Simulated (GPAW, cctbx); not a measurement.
## YAu: deformation density and structure factors from DFT

Aim: compute the bonding part of the density of YAu, find which reflections carry it, and see how it biases an ordinary refinement.

The structure was built from the caesium chloride structure type, with a starting volume within about 10 % of a database entry's, and then relaxed; it need not be the stable form. All numbers below are calculated.

## 1. Find the equilibrium geometry

The density hangs on the geometry, so cell and atoms are relaxed first, with the symmetry held. The cutoff is set higher than for the density because stress converges slowly with plane waves.

Settings: GPAW 26.7.0, PBE, 570 eV, 5×5×5 k-points, Fermi–Dirac width 0.1 eV, BFGS to 0.03 eV/Å.

```text
cell
1.0
     3.582872215    0.000000000    0.000000000
     0.000000000    3.582872215    0.000000000
     0.000000000    0.000000000    3.582872215
Y Au
1 1
Direct
0.000000000 0.000000000 0.000000000
0.500000000 0.500000000 0.500000000
```

```console
$ OMP_NUM_THREADS=1 mpirun -n 4 gpaw python run.py > gpaw.log
```

```text
BFGS:    0       -9.714276        0.202164
BFGS:    1       -9.715840        0.145729
BFGS:    2       -9.717595        0.001448
cell  3.6015 3.6015 3.6015  90.00 90.00 90.00
volume 46.713 A^3, largest force 0.000 eV/A, largest stress 0.01 GPa
```

After 2 steps the volume has changed by +1.6 % and the energy by -0.003 eV; the largest stress left is 0.01 GPa. It took 12 s on 4 cores of Intel(R) Xeon(R) Platinum 8488C (Sapphire Rapids) (shared host), peak memory 0.67 GiB.

Relaxed structure: Pm-3m (no. 221), a = 3.6015 Å, b = 3.6015 Å, c = 3.6015 Å, α = 90.00°, β = 90.00°, γ = 90.00°.

```
atom  mult.    x    y    z
 Au1      1  1/2  1/2  1/2
  Y1      1    0    0    0
```

## 2. Density and charge transfer

X-rays see the whole electron density, so the PAW density is rebuilt with its core regions. Subtracting spherical free atoms from the same code cancels the cores and leaves the deformation density Δρ, the part due to bonding.

Settings: PBE, 450 eV, 7×7×7 k-points, Fermi–Dirac width 0.1 eV; primitive cell of 2 atoms.

```console
$ OMP_NUM_THREADS=1 mpirun -n 4 gpaw python run.py > gpaw.log
```

```text
|iter:   1|       0s |  -10.693101 | -0.16 |       |
|iter:   2|       1s |  -10.347309 | -2.03 | -1.03 |
|iter:   3|       1s |   -9.642038 | -1.28 | -1.09 |
...
|iter:   7|       2s |   -9.594349c| -5.68 | -3.35 |
|iter:   8|       2s |   -9.594348c| -6.36 | -3.78 |
|iter:   9|       3s |   -9.594347c| -7.54c| -4.71c|
```

```text
grid (36, 36, 36)  electrons 118.000  moved by bonding 0.556 e
deformation density beyond 0.5 A of the nuclei: max 0.035, min -0.200 e/A^3
atom        x       y       z   Voronoi charge  moment
Au1    0.5000  0.5000  0.5000     -0.130       0.00
Y 2    0.0000  0.0000  0.0000      0.130       0.00
mean inner potential of superposed free atoms 23.253 V
total magnetic moment 0.000 muB
```

Deformation density in a plane through the shortest contact of the Au atom at the origin, in 0.01 e/Å³ (clipped at ±99); x from -1.6 to 4.7 Å, y from 2.4 down to -2.4 Å:

```text
 -8   0   3   1  -2   2   0  -3  -3  -1   2   3  -5 -19 -12  -7
  0   2   3   1   0  -1   0  -4  -4  -2   1   3   2  -2  -3   0
  3   3   3   3   2   2   0  -2  -3  -2  -1   1   3   3   3   3
  2   3   3   2   3   3   3   1  -1  -3  -3  -2   0   1   2   3
  2   3   1  -5  -8  -3   3   2   0  -4  -4   0   1  -1   0   2
  2   3  -6  -7   . -15  -1   3   1  -2  -1   .  -1   0   0   3
  2   3 -11   .   . -18  -3   3   1   0  -1   .   .   3   0   3
  2   3  -6 -16   . -11  -1   3   1  -1   1   .  -4  -1  -1   2
  1   3   1  -6  -8  -2   2   3   1  -1   0   2  -3  -5  -2   1
  0   2   3   3   2   2   3   3   2   1   1  -1  -3  -3  -2   0
 -2  -1   1   2   2   3   3   3   3   3   3   2   0  -2  -3  -2
 -5  -2   0  -1   0   2   3   2  -2  -3   1   3   2  -1  -4  -5
 -2  -2   2   0  -1   2   3  -4 -10 -19 -11   1   3   0  -3  -2
```

Atoms in or within 0.15 Å of the plane: Au (0.0, 0.0), Y (3.1, 0.0) Å. Dots mark points within about 0.45 Å of a nucleus; large values next to them are atomic features.

Au gains most (-0.13 e) and Y loses most (+0.13 e), as electronegativity suggests. Along the shortest contact from the Au atom at the map's origin, Au–Y at 3.12 Å, Δρ is +0.03 e/Å³ at the midpoint and highest, +0.04, 1.29 Å from Au (points within 0.5 Å of a nucleus left out): little piles up between the atoms, as is usual in a metallic crystal, which this run finds. Point values carry grid noise of about 0.01 e/Å³. The run needed 9 iterations, 9.3 s.

## 3. Structure factors

The Fourier components of Δρ, added to those of the free atoms, give the static X-ray structure factors; the Mott–Bethe relation turns them into the Fourier components V of the potential that fast electrons feel.

```text
static structure factors of the conventional cell: F in electrons, V (Mott-Bethe) in volts
   h  k  l      d  |F| table  |F| free   |F| DFT   change   |V| free  |V| DFT  change %
   0  1  0  3.6015    38.862    38.764    38.722   -0.042     1.573    1.626      3.4
   0  1  1  2.5466    98.367    98.311    98.050   -0.261    12.529   12.695      1.3
   1  1  1  2.0793    35.073    35.044    34.766   -0.279     2.102    2.221      5.6
   0  2  0  1.8008    88.455    88.395    88.215   -0.180     9.419    9.477      0.6
   0  2  1  1.6106    32.566    32.479    32.404   -0.075     1.914    1.934      1.0
   1  2  1  1.4703    81.558    81.522    81.542    0.019     7.737    7.733     -0.1
   0  2  2  1.2733    76.334    76.327    76.369    0.042     6.629    6.623     -0.1
   1  2  2  1.2005    29.005    28.969    29.008    0.038     1.560    1.554     -0.3
   0  3  0  1.2005    29.005    28.969    29.055    0.086     1.560    1.548     -0.8
   0  3  1  1.1389    72.182    72.192    72.213    0.021     5.830    5.827     -0.0
   1  3  1  1.0859    27.633    27.643    27.711    0.068     1.430    1.422     -0.6
   2  2  2  1.0397    68.764    68.773    68.805    0.032     5.221    5.217     -0.1
   0  3  2  0.9989    26.465    26.503    26.559    0.055     1.321    1.316     -0.4
   1  3  2  0.9625    65.868    65.860    65.886    0.026     4.740    4.737     -0.0
```

The largest X-ray change is -0.28 e on 111, 0.8 % of |F|. For electrons V goes as (Z − F)/g², so a change of F counts against Z − F, which is small at low angle and wherever the atoms' terms cancel: |V| of 111 moves by +5.6 % (2.10 to 2.22 V) against -0.8 % in |F|. The tabulated Hartree–Fock atoms differ from the free DFT atoms by up to 0.10 e, so the choice of reference atom matters too.

## 4. Which functional?

The same geometry is run with other functionals, to see whether the bonding signal is larger than the spread between approximations. Free atoms are LDA for LDA and PBE otherwise. Any other changed setting is in the row's label.

| run | ΔF 111 (e) | ΔF 011 (e) | ΔF 020 (e) | q(Au) (e) | moved (e) | time |
| --- | --- | --- | --- | --- | --- | --- |
| PBE | -0.279 | -0.261 | -0.180 | -0.130 | 0.556 | 9.3 s |
| LDA | -0.274 | -0.258 | -0.186 | -0.136 | 0.549 | 7.8 s |
| revPBE | -0.280 | -0.256 | -0.175 | -0.135 | 0.558 | 7.2 s |

At the base's settings ΔF(111) spans -0.280 to -0.274 e, a spread of 2 % of the PBE value; over the three listed reflections the spread is at most 6 %, so sign and size hold across the functionals. Times are from shared hosts.

## 5. Refining ordinary atoms against data with bonding

Routine crystallography fits spherical atoms. To see the bias, intensities are simulated from tabulated atoms plus the DFT change ΔF, so that bonding alone can misfit (1550 reflections of the full sphere, merged to the counts below, to 0.5 Å, 1.5 % proportional noise plus counting noise, assumed isotropic U as listed, Δρ smeared by the mean U) and refined with cctbx over different ranges.

| range | data | R1 | GooF | U Au1 (true 0.0047) | U Y1 (true 0.0062) | largest shift (Å) | Δρ max, min (e/Å³) |
| --- | --- | --- | --- | --- | --- | --- | --- |
| all data | 62 | 0.0021 | 1.06 | 0.0047 | 0.0062 | 0.0000 | 0.14, -0.42 |
| low resolution, d > 0.84 | 19 | 0.0016 | 0.83 | 0.0046 | 0.0060 | 0.0000 | 0.06, -0.14 |
| high order, d < 0.75 | 39 | 0.0019 | 1.04 | 0.0048 | 0.0063 | 0.0000 | 0.20, -0.22 |
| occupancies free, d > 0.7 | 28 | 0.0016 | 0.84 | 0.0046 | 0.0062 | 0.0000 | 0.11, -0.09 |

With all data GooF is 1.06, so at this noise the bonding hardly shows; the top residual peak, near noise level, lies 0.76 Å from Y and 2.36 Å from Au. No U is off by more than 3 s.u. at low resolution. Symmetry fixes every coordinate, so the shifts are zero by construction. With Au1 held at 1 and the scale free, the other occupancies refine to Y1 1.002(0.002), within three s.u. of full.

## 6. Answer

Bonding moves 0.56 e in the primitive cell of YAu and changes the structure factors of the conventional cell in the table above by at most 0.28 e (111, 0.8 %). The shortest bond, Au–Y, has Δρ = +0.03 e/Å³ at its midpoint, with no localised bond charge. At the base's settings ΔF(111) spans -0.280 to -0.274 e, a spread of 2 % of the PBE value; over the three listed reflections the spread is at most 6 %, so sign and size hold across the functionals. With all data GooF is 1.06, so at this noise the bonding hardly shows. Limits: static density, frozen cores, no spin–orbit coupling.

[Outputs are excerpts: Python notices, other lines and further rows are left out; steps that failed or that the build refused (PBEsol, TPSS) are not shown.]

[Logs are printed without paths, hosts, clocks, repeated set-up lines and the standing remarks that a program may print on its own settings, such as how far it seeks lower states.]
